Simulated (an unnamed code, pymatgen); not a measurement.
# Powder indexing, worked

Radiation: neutrons of λ = 1.909 Å. One phase. It contains La and Ca. Its calculated density is 3.03 g/cm³.

Simulated with pymatgen: kinematic powder neutron diffraction, constant wavelength, bound coherent scattering lengths of natural elements, Lorentz factor 1/(sin² θ cos θ), nuclear scattering alone; no thermal factor. In this Laue class inequivalent planes fall at the same angle; a line is named by one strong member, which may differ between radiations. Listed are lines of intensity 2 or more between 0° and 80°.

```csv
2θ (°),I
20.666,11.2
36.200,95.8
36.831,100.0
42.045,3.0
52.601,53.8
56.662,3.6
62.676,3.9
65.110,36.0
65.523,76.9
66.754,26.9
74.575,18.5
76.830,29.1
78.368,22.0
```

Find the lattice, the cell and the symmetry.

The lines index on hexagonal axes, where 1/d² = 4(h² + hk + k²)/(3a²) + l²/c². Least squares over the listed lines gives 4/(3a²) = 0.035314 and 1/c² = 0.074223 Å⁻².

```
2θ (°)  1/d² obs  hkl  1/d² calc
20.666   0.03531  100    0.03531
36.200   0.10594  110    0.10594
36.831   0.10954  011    0.10954
42.045   0.14125  200    0.14126
52.601   0.21548  201    0.21548
56.662   0.24719  210    0.24720
62.676   0.29689  002    0.29689
65.110   0.31783  300    0.31782
65.523   0.32142  121    0.32142
66.754   0.33220  102    0.33221
74.575   0.40284  112    0.40283
76.830   0.42376  220    0.42377
78.368   0.43815  022    0.43815
```

Cell: a = 6.1447 Å, c = 3.6705 Å; volume 120.0 Å³.

In the true structure no condition holds for general hkl: the lattice is primitive. The space group sets no further condition on zones or rows. Absences alone leave P3, P-3, P312, P321, P3m1, P31m, P-31m, P-3m1, P6, P-6, P6/m, P622, P6mm, P-6m2, P-62m and P6/mmm; intensities must choose among them. The listed lines don't settle it: they also obey conditions that the true group lacks (for one, hhl: l=2n), since the lines that break them are weak, overlapped or out of range. Groups such as P31c, P-31c, P6_3mc, P-62c, P6_3/mmc, P6_3, P6_3/m and P6_322, each with conditions of its own, can't be excluded from this list.

The cell's mass is ρV/1.6605 = 219 u, which 1 × Ca2La (219.06 u each) matches.

The pattern was computed from this structure, Ca₂La, P-3m1 (no. 164):

| site | atom | x | y | z |
| --- | --- | --- | --- | --- |
| 1a | La | 0 | 0 | 0 |
| 2d | Ca | 2/3 | 1/3 | 0.6119 |

The structure is made up (other elements in a known structure type) and was relaxed with DFT (PBE) in that symmetry; it need not be stable.

Measured cost of the runs behind these results (Ca2La), all on 4 threads of Arm Neoverse V2, shared host:

| program | run | level | atoms | k-mesh | cutoff | wall time |
| --- | --- | --- | --- | --- | --- | --- |
| pymatgen | neutron powder pattern | – | – | – | – | 1.1 s |
| unnamed code | cell relaxation | PBE | 3 | 6×6×7 | 420 eV | 8.4 s |

[Logs are printed without paths, hosts, clocks, repeated set-up lines and the standing remarks that a program may print on its own settings, such as how far it seeks lower states.]

[A formula made up here can match a known compound.]
